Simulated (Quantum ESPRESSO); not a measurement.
# Strain and the band edges of GaBAs2 (invented, CuAu-ordered zincblende type)

Wanted: volume and shear deformation potentials of GaBAs2 (invented, CuAu-ordered zincblende type), with elastic constants from the same runs. The cell was relaxed beforehand at this level; its volume lies 5.3 % over that of the starting entry.

Calculated with Quantum ESPRESSO 7.5; DFT PBE, scalar-relativistic, plane waves, SSSP efficiency pseudopotentials.

## Step 1: The starting structure

Symmetry: P-4m2, No. 115, tetragonal system. The conventional cell has a = 3.694 Å, b = 3.694 Å, c = 5.416 Å, α = 90.00°, β = 90.00°, γ = 90.00°. Nearest to B lie 4 As at 2.18 Å. Ga has 4 As at 2.42 Å nearest. As has 2 B at 2.18 Å and 2 Ga at 2.42 Å nearest. Farther neighbours are not listed.

## Step 2: Ground state

The self-consistent density of the unstrained cell, on which its band runs build.

The input, scf.in:

```
&CONTROL
  calculation = 'scf'
  prefix      = 'x'
  outdir      = './tmp'
  pseudo_dir  = './pseudo'
  tprnfor     = .true.
  tstress     = .true.
/
&SYSTEM
  ibrav       = 0
  nat         = 4
  ntyp        = 3
  ecutwfc     = 60.0
  ecutrho     = 480.0
  occupations = 'fixed'
  nbnd        = 15
/
&ELECTRONS
  conv_thr         = 1.0d-12
  mixing_beta      = 0.7
  electron_maxstep = 100
/
ATOMIC_SPECIES
 B      10.8100  B.upf
 Ga     69.7230  Ga.upf
 As     74.9216  As.upf
CELL_PARAMETERS angstrom
     3.693808353    0.000000000    0.000000000
     0.000000000    3.693808353    0.000000000
     0.000000000    0.000000000    5.415677181
ATOMIC_POSITIONS crystal
 B      0.000000000   0.000000000   0.000000000
 Ga     0.500000000   0.500000000   0.500000000
 As     0.000000000   0.500000000   0.212161112
 As     0.500000000   0.000000000   0.787838888
K_POINTS automatic
 6 6 6 0 0 0
```

Run with:

```bash
OMP_NUM_THREADS=1 mpirun -n 4 pw.x -nk 4 -in scf.in > scf.out
```

Output:

```text
Program PWSCF v.7.5

     This program is part of the open-source Quantum ESPRESSO suite
     for quantum simulation of materials; please cite
         "P. Giannozzi et al., J. Phys.:Condens. Matter 21 395502 (2009);
         "P. Giannozzi et al., J. Phys.:Condens. Matter 29 465901 (2017);
         "P. Giannozzi et al., J. Chem. Phys. 152 154105 (2020);
     in publications or presentations arising from this work. More details at

     file Ga.upf: wavefunction(s)  4S renormalized
[...]
Total force =     0.000057     Total SCF correction =     0.000000

     Computing stress (Cartesian axis) and pressure

          total   stress  (Ry/bohr**3)                   (kbar)     P=       -0.43
  -0.00000237  -0.00000000   0.00000000           -0.35       -0.00        0.00
  -0.00000000  -0.00000237   0.00000000           -0.00       -0.35        0.00
   0.00000000   0.00000000  -0.00000393            0.00        0.00       -0.58

     Writing all to output data dir ./tmp/x.save/ :
     XML data file, charge density, pseudopotentials, collected wavefunctions

   JOB DONE.
[key lines of the parts left out:]
!    total energy              =    -320.71428028 Ry
convergence has been achieved in  14 iterations
```

Run time: 33 s. Hardware: 4 MPI ranks of Arm Neoverse V1, shared host; peak memory 0.18 GiB; 2.2 min of CPU time.

This step gave:

```
free energy                  : -4363.5401 eV
energy per atom              : -1090.8850 eV
volume per atom              : 18.47 Å³
pressure                     : -0.04267 GPa
gap on the ground-state mesh : 0.4247 eV
```

At this level the gap is 0.42 eV on the k-mesh of the self-consistent run, which can miss the band edges.

## Step 3: Effective masses

Central differences along 13 directions give the curvature at each extremum. Two step lengths are used, which the caption names.

The input, bands.in:

```
&CONTROL
  verbosity = 'high'
  calculation = 'bands'
  prefix      = 'x'
  outdir      = './tmp'
  pseudo_dir  = './pseudo'
/
&SYSTEM
  nbnd = 23
  ibrav       = 0
  nat         = 4
  ntyp        = 3
  ecutwfc     = 60.0
  ecutrho     = 480.0
  occupations = 'fixed'
/
&ELECTRONS
  diago_full_acc = .true.
  diago_thr_init = 1.0d-9
  conv_thr         = 1.0d-12
  mixing_beta      = 0.7
  electron_maxstep = 100
/
ATOMIC_SPECIES
 B      10.8100  B.upf
 Ga     69.7230  Ga.upf
 As     74.9216  As.upf
CELL_PARAMETERS angstrom
     3.693808353    0.000000000    0.000000000
     0.000000000    3.693808353    0.000000000
     0.000000000    0.000000000    5.415677181
ATOMIC_POSITIONS crystal
 B      0.000000000   0.000000000   0.000000000
 Ga     0.500000000   0.500000000   0.500000000
 As     0.000000000   0.500000000   0.212161112
 As     0.500000000   0.000000000   0.787838888
K_POINTS crystal
 212
  -0.500000000 -0.500000000  0.000000000 1
  -0.476484486 -0.500000000  0.000000000 1
  -0.500000000 -0.476484486  0.000000000 1
  -0.500000000 -0.500000000  0.034477272 1
  -0.483372020 -0.483372020  0.000000000 1
  -0.483372020 -0.516627980  0.000000000 1
  -0.483372020 -0.500000000  0.024379113 1
  -0.483372020 -0.500000000 -0.024379113 1
      [... 204 more points cut here ...]
```

Run with:

```bash
OMP_NUM_THREADS=1 mpirun -n 4 pw.x -nk 4 -in bands.in > bands.out
```

Output:

```text
[banner, memory and clock lines left out]
Program PWSCF v.7.5

     file Ga.upf: wavefunction(s)  4S renormalized

     Atomic positions and unit cell read from directory:
     ./tmp/x.save/

     Message from routine setup:
     using ibrav=0 with symmetry is DISCOURAGED, use correct ibrav instead

     G-vector sticks info

     bravais-lattice index     =            0
     lattice parameter (alat)  =       6.9803  a.u.
     unit-cell volume          =     498.6526 (a.u.)^3
     number of atoms/cell      =            4
     number of atomic types    =            3
[...]
k =-0.5000-0.4765 0.0000 (  3908 PWs)   bands (ev):

[...]
9.3221  16.1346  16.2203  16.2427  18.6552  19.6409  20.2182

          k =-0.5000-0.5000 0.0235 (  3912 PWs)   bands (ev):

[...]
9.3092  16.1861  16.2115  16.2115  18.6178  19.6611  20.1461

     [... levels at further points cut ...]
          k = 0.0102-0.0102-0.0102 (  3918 PWs)   bands (ev):

    -7.5549  -7.4371  -7.4369  -7.4046  -7.3926  -6.4303  -3.3420  -0.2997
     3.8487   3.8492   7.0525   7.6253   7.6449   8.3217   8.3587   9.6033
    10.6720  10.6821  11.0352  15.4691  17.1876  17.2094  17.5909

     XML data file, pseudopotentials, collected wavefunctions
```

Elapsed: 3.4 min, on 4 MPI ranks; peak memory 0.13 GiB; 14 min of CPU time.

Numbers from this step:

```
gap                             : 0.4246 eV
least direct gap at the extrema : 0.639 eV
```

Principal masses from central differences at 0.008 and 0.03 1/Å; none where several bands meet, where no mass tensor could be fitted or where the gap at the point is too small for a parabola; 0.04 and 0.08 1/Å away from Γ, extrapolated to zero step, since the plane-wave count jumps with k. Band extrema:

```csv
band,point,k1,k2,k3,valleys in the zone,degeneracy,E - E_VBM (eV),direct gap there (eV),m1 (m_e),m2 (m_e),m3 (m_e),DOS mass of one valley (m_e),conductivity mass (m_e),non-parabolicity (1/eV)
conduction,M,-0.5,-0.5,0,1,1,0.4246,3.576,0.161,0.331,0.331,0.26,0.245,-
conduction,R,0,-0.5,-0.5,2,1,0.5885,1.341,0.15,0.219,0.464,0.248,0.224,-
conduction,Γ,0,0,0,1,1,0.639,0.639,0.122,0.122,0.15,0.131,0.13,-
valence,Γ,0,0,0,1,2,0,0.639,-,-,-,-,-,-
```

The refined gap is 0.425 eV, within a few meV of the value on the ground-state mesh.

## Step 4: Ground state of the strained cell: uniform, +1 %

Uniform scaling of the cell gives the volume potentials and the stiffness against it.

The cell differs from the one that the last finished run ended in (a 3.694 → 3.731 Å, b 3.694 → 3.731 Å, c 5.416 → 5.470 Å).

The input, relax.in:

```
&CONTROL
  calculation   = 'relax'
  prefix        = 'x'
  outdir        = './tmp'
  pseudo_dir    = './pseudo'
  tprnfor       = .true.
  tstress       = .true.
  forc_conv_thr = 1.5d-04
  etot_conv_thr = 1.0d-06
  nstep         = 40
/
&SYSTEM
  ibrav       = 0
  nat         = 4
  ntyp        = 3
  ecutwfc     = 60.0
  ecutrho     = 480.0
  occupations = 'fixed'
  nbnd        = 15
/
&ELECTRONS
  conv_thr         = 1.0d-10
  mixing_beta      = 0.7
  electron_maxstep = 100
/
&IONS
/
ATOMIC_SPECIES
 B      10.8100  B.upf
 Ga     69.7230  Ga.upf
 As     74.9216  As.upf
CELL_PARAMETERS angstrom
     3.730746437    0.000000000    0.000000000
     0.000000000    3.730746437    0.000000000
     0.000000000    0.000000000    5.469833953
ATOMIC_POSITIONS crystal
 B      0.000000000   0.000000000   0.000000000
 Ga     0.500000000   0.500000000   0.500000000
 As     0.000000000   0.500000000   0.212161112
 As     0.500000000   0.000000000   0.787838888
K_POINTS automatic
 6 6 6 0 0 0
```

Run with:

```bash
OMP_NUM_THREADS=1 mpirun -n 4 pw.x -nk 4 -in relax.in > relax.out
```

Output:

```text
[banner, memory and clock lines left out]
Program PWSCF v.7.5

     file Ga.upf: wavefunction(s)  4S renormalized
     Message from routine setup:
     using ibrav=0 with symmetry is DISCOURAGED, use correct ibrav instead

     G-vector sticks info

     bravais-lattice index     =            0
     lattice parameter (alat)  =       7.0501  a.u.
     unit-cell volume          =     513.7623 (a.u.)^3
     number of atoms/cell      =            4
     number of atomic types    =            3
[...]
bfgs converged in   4 scf cycles and   3 bfgs steps
     (criteria: energy <  1.0E-06 Ry, force <  1.5E-04 Ry/Bohr)

     End of BFGS Geometry Optimization

     Final energy             =    -320.7130761718 Ry

     File ./tmp/x.bfgs deleted, as requested
Begin final coordinates

ATOMIC_POSITIONS (crystal)
[...]
As               0.0000000000        0.5000000000        0.2125076889
As               0.5000000000        0.0000000000        0.7874923111
End final coordinates

     XML data file, charge density, pseudopotentials, collected wavefunctions
[key lines of the parts left out:]
!    total energy              =    -320.71307617 Ry
convergence has been achieved in   7 iterations
```

The job ended after 74 s (4 MPI ranks; peak memory 0.18 GiB; 4.9 min of CPU time).

No atom moved by 0.005 Å in the relaxation.

## Step 5: Strained cell: uniform, +1 %

The levels at the band extrema in this cell.

The input, bands.in:

```
&CONTROL
  verbosity = 'high'
  calculation   = 'bands'
  prefix        = 'x'
  outdir        = './tmp'
  pseudo_dir    = './pseudo'
/
&SYSTEM
  nbnd = 21
  ibrav       = 0
  nat         = 4
  ntyp        = 3
  ecutwfc     = 60.0
  ecutrho     = 480.0
  occupations = 'fixed'
/
&ELECTRONS
  diago_full_acc = .true.
  diago_thr_init = 1.0d-9
  conv_thr         = 1.0d-10
  mixing_beta      = 0.7
  electron_maxstep = 100
/
ATOMIC_SPECIES
 B      10.8100  B.upf
 Ga     69.7230  Ga.upf
 As     74.9216  As.upf
CELL_PARAMETERS angstrom
     3.730746437    0.000000000    0.000000000
     0.000000000    3.730746437    0.000000000
     0.000000000    0.000000000    5.469833953
ATOMIC_POSITIONS crystal
 B      0.000000000   0.000000000   0.000000000
 Ga     0.500000000   0.500000000   0.500000000
 As     0.000000000   0.500000000   0.212507689
 As     0.500000000   0.000000000   0.787492311
K_POINTS crystal
 5
   0.500000000  0.500000000  0.000000000 1
   0.000000000  0.500000000  0.500000000 1
   0.500000000  0.000000000  0.500000000 1
   0.000000000  0.000000000  0.000000000 1
   0.000000000  0.000000000  0.000000000 1
```

Run with:

```bash
OMP_NUM_THREADS=1 mpirun -n 4 pw.x -nk 4 -in bands.in > bands.out
```

Output:

```text
[banner, memory and clock lines left out]
Program PWSCF v.7.5

     file Ga.upf: wavefunction(s)  4S renormalized

     Atomic positions and unit cell read from directory:
     ./tmp/x.save/

     Message from routine setup:
     using ibrav=0 with symmetry is DISCOURAGED, use correct ibrav instead

     G-vector sticks info

     bravais-lattice index     =            0
     lattice parameter (alat)  =       7.0501  a.u.
     unit-cell volume          =     513.7623 (a.u.)^3
     number of atoms/cell      =            4
     number of atomic types    =            3
[...]
11.4850  11.8784  11.8878  14.5624  15.8901

          k = 0.5000 0.0000 0.3410 (  4024 PWs)   bands (ev):

[...]
11.4850  11.8784  11.8878  14.5624  15.8901

          k = 0.0000 0.0000 0.0000 (  4065 PWs)   bands (ev):

[...]
10.2852  10.2852  10.6387  14.9825  16.6362

     [... levels at further points cut ...]
          k = 0.0000 0.0000 0.0000 (  4065 PWs)   bands (ev):

    -7.8691  -7.7589  -7.7589  -7.7252  -7.7215  -6.5702  -3.6114  -0.5236
     3.6076   3.6076   6.7082   7.2724   7.2724   7.8128   8.0212   9.0748
    10.2852  10.2852  10.6387  14.9825  16.6362

     XML data file, pseudopotentials, collected wavefunctions
```

Wall time 8.7 s (4 MPI ranks); peak memory 0.17 GiB; 34 s of CPU time.

From the highest filled level of the list; bands 1 to 13 are filled. Levels at the listed points:

```csv
k1,k2,k3,band 11 (eV),band 12 (eV),band 13 (eV),band 14 (eV),band 15 (eV),band 16 (eV)
0.5,0.5,0,-3.53,-3.53,-3.038,0.4698,1.032,1.032
0,0.5,0.5,-1.814,-1.798,-0.7253,0.5173,1.008,3.305
0.5,0,0.5,-1.814,-1.798,-0.7253,0.5173,1.008,3.305
0,0,0,-0.5642,0,0,0.5404,0.7488,1.802
0,0,0,-0.5642,0,0,0.5404,0.7488,1.802
```

## Step 6: Ground state of the strained cell: uniform, -1 %

The opposite sign, so that central differences cancel the even orders.

The cell differs from the one that the last finished run ended in (a 3.731 → 3.657 Å, b 3.731 → 3.657 Å, c 5.470 → 5.362 Å).

Edit relax.in of step 4 so:

```diff
@@ -32,5 +32,5 @@
 CELL_PARAMETERS angstrom
-     3.730746437    0.000000000    0.000000000
-     0.000000000    3.730746437    0.000000000
-     0.000000000    0.000000000    5.469833953
+     3.656870269    0.000000000    0.000000000
+     0.000000000    3.656870269    0.000000000
+     0.000000000    0.000000000    5.361520409
 ATOMIC_POSITIONS crystal
```

Run with:

```bash
OMP_NUM_THREADS=1 mpirun -n 4 pw.x -nk 4 -in relax.in > relax.out
```

Output:

```text
[banner, memory and clock lines left out]
Program PWSCF v.7.5

     file Ga.upf: wavefunction(s)  4S renormalized
     Message from routine setup:
     using ibrav=0 with symmetry is DISCOURAGED, use correct ibrav instead

     G-vector sticks info

     bravais-lattice index     =            0
     lattice parameter (alat)  =       6.9105  a.u.
     unit-cell volume          =     483.8421 (a.u.)^3
     number of atoms/cell      =            4
     number of atomic types    =            3
[...]
bfgs converged in   4 scf cycles and   3 bfgs steps
     (criteria: energy <  1.0E-06 Ry, force <  1.5E-04 Ry/Bohr)

     End of BFGS Geometry Optimization

     Final energy             =    -320.7128057666 Ry

     File ./tmp/x.bfgs deleted, as requested
Begin final coordinates

ATOMIC_POSITIONS (crystal)
[...]
As               0.0000000000        0.5000000000        0.2118138268
As               0.5000000000        0.0000000000        0.7881861732
End final coordinates

     XML data file, charge density, pseudopotentials, collected wavefunctions
[key lines of the parts left out:]
!    total energy              =    -320.71280577 Ry
convergence has been achieved in   7 iterations
```

Elapsed: 69 s, on 4 MPI ranks; peak memory 0.17 GiB; 4.6 min of CPU time.

Hardly anything moved in the relaxation; the energy changed by under 0.2 meV an atom.

A gap read on the k-mesh alone can miss the band edges.

## Step 7: Strained cell: uniform, -1 %

Edit bands.in of step 5 so:

```diff
@@ -28,5 +28,5 @@
 CELL_PARAMETERS angstrom
-     3.730746437    0.000000000    0.000000000
-     0.000000000    3.730746437    0.000000000
-     0.000000000    0.000000000    5.469833953
+     3.656870269    0.000000000    0.000000000
+     0.000000000    3.656870269    0.000000000
+     0.000000000    0.000000000    5.361520409
 ATOMIC_POSITIONS crystal
@@ -34,4 +34,4 @@
  Ga     0.500000000   0.500000000   0.500000000
- As     0.000000000   0.500000000   0.212507689
- As     0.500000000   0.000000000   0.787492311
+ As     0.000000000   0.500000000   0.211813827
+ As     0.500000000   0.000000000   0.788186173
 K_POINTS crystal
```

Run with:

```bash
OMP_NUM_THREADS=1 mpirun -n 4 pw.x -nk 4 -in bands.in > bands.out
```

Output:

```text
[banner, memory and clock lines left out]
Program PWSCF v.7.5

     file Ga.upf: wavefunction(s)  4S renormalized

     Atomic positions and unit cell read from directory:
     ./tmp/x.save/

     Message from routine setup:
     using ibrav=0 with symmetry is DISCOURAGED, use correct ibrav instead

     G-vector sticks info

     bravais-lattice index     =            0
     lattice parameter (alat)  =       6.9105  a.u.
     unit-cell volume          =     483.8421 (a.u.)^3
     number of atoms/cell      =            4
     number of atomic types    =            3
[...]
12.3215  12.6782  12.6852  15.4509  16.7166

          k = 0.5000 0.0000 0.3410 (  3820 PWs)   bands (ev):

[...]
12.3215  12.6782  12.6852  15.4509  16.7166

          k = 0.0000 0.0000 0.0000 (  3817 PWs)   bands (ev):

[...]
11.0735  11.0735  11.4164  15.9491  17.8171

     [... levels at further points cut ...]
          k = 0.0000 0.0000 0.0000 (  3817 PWs)   bands (ev):

    -7.2330  -7.1064  -7.1064  -7.0776  -7.0544  -6.2897  -3.0563  -0.0803
     4.1092   4.1092   7.4441   8.0583   8.0583   8.6972   8.7615  10.1341
    11.0735  11.0735  11.4164  15.9491  17.8171

     XML data file, pseudopotentials, collected wavefunctions
```

Run time: 7.9 s. Hardware: 4 MPI ranks; peak memory 0.17 GiB.

From the highest filled level of the list; bands 1 to 13 are filled. Levels at the listed points:

```csv
k1,k2,k3,band 11 (eV),band 12 (eV),band 13 (eV),band 14 (eV),band 15 (eV),band 16 (eV)
0.5,0.5,0,-3.788,-3.788,-3.269,0.3757,0.9062,0.9062
0,0.5,0.5,-1.95,-1.931,-0.7799,0.6629,1.224,3.271
0.5,0,0.5,-1.95,-1.931,-0.7799,0.6629,1.224,3.271
0,0,0,-0.6142,0,0,0.6389,0.7032,2.076
0,0,0,-0.6142,0,0,0.6389,0.7032,2.076
```

## Step 8: Ground state of the strained cell: along x, +1 %

A stretch along x gives the potentials and stresses for that axis.

The cell differs from the one that the last finished run ended in (a 3.657 → 3.731 Å, b 3.657 → 3.694 Å, c 5.362 → 5.416 Å).

Edit relax.in of step 6 so:

```diff
@@ -32,5 +32,5 @@
 CELL_PARAMETERS angstrom
-     3.656870269    0.000000000    0.000000000
-     0.000000000    3.656870269    0.000000000
-     0.000000000    0.000000000    5.361520409
+     3.730746437    0.000000000    0.000000000
+     0.000000000    3.693808353    0.000000000
+     0.000000000    0.000000000    5.415677181
 ATOMIC_POSITIONS crystal
```

Run with:

```bash
OMP_NUM_THREADS=1 mpirun -n 4 pw.x -nk 4 -in relax.in > relax.out
```

Output:

```text
[banner, memory and clock lines left out]
Program PWSCF v.7.5

     file Ga.upf: wavefunction(s)  4S renormalized
     Message from routine setup:
     using ibrav=0 with symmetry is DISCOURAGED, use correct ibrav instead

     G-vector sticks info

     bravais-lattice index     =            0
     lattice parameter (alat)  =       7.0501  a.u.
     unit-cell volume          =     503.6391 (a.u.)^3
     number of atoms/cell      =            4
     number of atomic types    =            3
[...]
bfgs converged in   5 scf cycles and   4 bfgs steps
     (criteria: energy <  1.0E-06 Ry, force <  1.5E-04 Ry/Bohr)

     End of BFGS Geometry Optimization

     Final energy             =    -320.7140146113 Ry

     File ./tmp/x.bfgs deleted, as requested
Begin final coordinates

ATOMIC_POSITIONS (crystal)
[...]
As               0.0000000000        0.5000000000        0.2127834552
As               0.5000000000        0.0000000000        0.7880998914
End final coordinates

     XML data file, charge density, pseudopotentials, collected wavefunctions
[key lines of the parts left out:]
!    total energy              =    -320.71401461 Ry
convergence has been achieved in  10 iterations
```

Run time: 3 min. Hardware: 4 MPI ranks; peak memory 0.18 GiB; 12 min of CPU time.

Hardly anything moved in the relaxation; the energy changed by under 0.2 meV an atom.

[end of part 1 of 2]

[Launcher and loader lines and one remark on files are left out of these logs.]

[Logs are printed without paths, hosts, clocks, repeated set-up lines and the standing remarks that a program may print on its own settings, such as how far it seeks lower states.]

[Hosts, paths, dates, database ids (printed as entryN), source tags and the programs' standing remarks are cut or masked in the printed files.]
